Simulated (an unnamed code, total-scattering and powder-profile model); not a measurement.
# The PDF of Li2AgO2

Space group C2/m (no. 12), a = 6.2884 Å, b = 2.9661 Å, c = 5.6668 Å, β = 102.19°.

```
site  atom       x    y       z
  2b    Ag       0  1/2       0
  4i     O  0.8884    0  0.7213
  4i    Li  0.8285    0  0.3624
```

The structure is made up (other elements in a known structure type) and was relaxed with DFT (PBEsol) in that symmetry; it need not be stable.

G(r) = 4πr[ρ(r) − ρ₀] is calculated in real space: each pair gives a Gaussian of variance (Ui + Uj)(1 − δ₂/r² + Qbroad²r²) and weight bi bj/⟨b⟩², damped by exp(−(Qdamp r)²/2) and cut at Qmax. Settings: neutron weights, Uiso Ag 0.0049, O 0.0065, Li 0.0075 Å², Qmax 30 Å⁻¹, Qdamp 0.02 Å⁻¹, Qbroad 0.01 Å⁻¹, δ₂ 2 Å², r up to 12.0 Å.

Predict G(r) up to 12 Å.

| maximum (Å) | G (Å⁻²) | heaviest pairs near it |
| --- | --- | --- |
| 2.18 | 12.8 | Ag–O 2.172 Å, 4 per Ag on average; O–Li 1.937 to 2.003 Å, 4 per O on average (negative weight) |
| 3.12 | 10.7 | O–O 3.114 to 3.174 Å, 4 per O on average; Ag–O 3.177 Å, 2 per Ag on average |
| 3.45 | 5.9 | O–O 3.476 Å, 4 per O on average; Ag–Ag 3.476 Å, 4 per Ag on average; O–Li 3.542 to 3.571 Å, 4 per O on average (negative weight) |

Weights bi bj/⟨b⟩² an atom pair: Ag–Ag 4.65, Ag–O 4.56, Ag–Li -1.49, O–O 4.47, O–Li -1.46, Li–Li 0.48.

Pairs of Li with the other elements have negative weight and lower G where they fall. Further pairs under 3.3 Å, not among the heaviest above: Li–Li 2.380 Å, 1 per Li; Li–Li 2.501 Å, 2 per Li; Ag–Li 2.587 Å, 2 per Ag; Ag–Li 2.918 Å, 4 per Ag; Ag–Ag 2.966 Å, 2 per Ag; O–O 2.966 Å, 2 per O.

Maxima of clear prominence from the shortest distance on, r in Å (G in Å⁻²): 2.18 (12.8), 3.12 (10.7), 3.45 (5.9), 4.32 (10.0), 4.79 (1.9), 5.22 (-0.1), 5.48 (-1.1), 6.32 (9.1), 6.98 (5.1), 7.28 (3.6), 8.08 (8.4), 8.58 (3.1), 9.53 (11.0), 10.03 (4.0), 10.35 (4.5), 10.89 (8.0), 11.66 (0.3).

Partial contributions at the maxima (each with its share of the baseline):

```csv
r (Å),Ag-Ag,Ag-O,Ag-Li,O-O,O-Li,Li-Li
2.20,-0.5,13.5,0.6,-1.9,0.8,-0.1
3.10,0.2,0.8,0.3,7.6,1.7,-0.1
3.45,3.7,-2.9,1.0,4.7,-1.1,0.4
4.30,-1.0,5.9,1.1,3.9,0.0,-0.1
4.80,-1.1,5.8,0.9,-3.9,0.3,-0.1
5.20,-1.1,0.7,-0.8,1.0,0.2,-0.2
5.50,1.5,-4.7,-0.9,0.4,2.2,0.4
6.30,1.3,5.9,1.4,0.6,-0.5,0.1
7.00,0.7,2.7,0.8,0.6,0.3,-0.1
7.30,1.2,2.3,1.4,0.1,-1.5,0.0
8.10,2.9,0.1,-1.9,5.4,1.4,0.4
8.60,-0.3,2.1,0.6,-0.4,1.0,-0.1
```

The run (unnamed code, cell relaxation, PBEsol, Li2AgO2, 5 atoms, k-mesh 10×10×5, cutoff 420 eV) took 20 s on 4 threads of Arm Neoverse V2, shared host.

[Logs are printed without paths, hosts, clocks, repeated set-up lines and the standing remarks that a program may print on its own settings, such as how far it seeks lower states.]

[A formula made up here can match a known compound.]
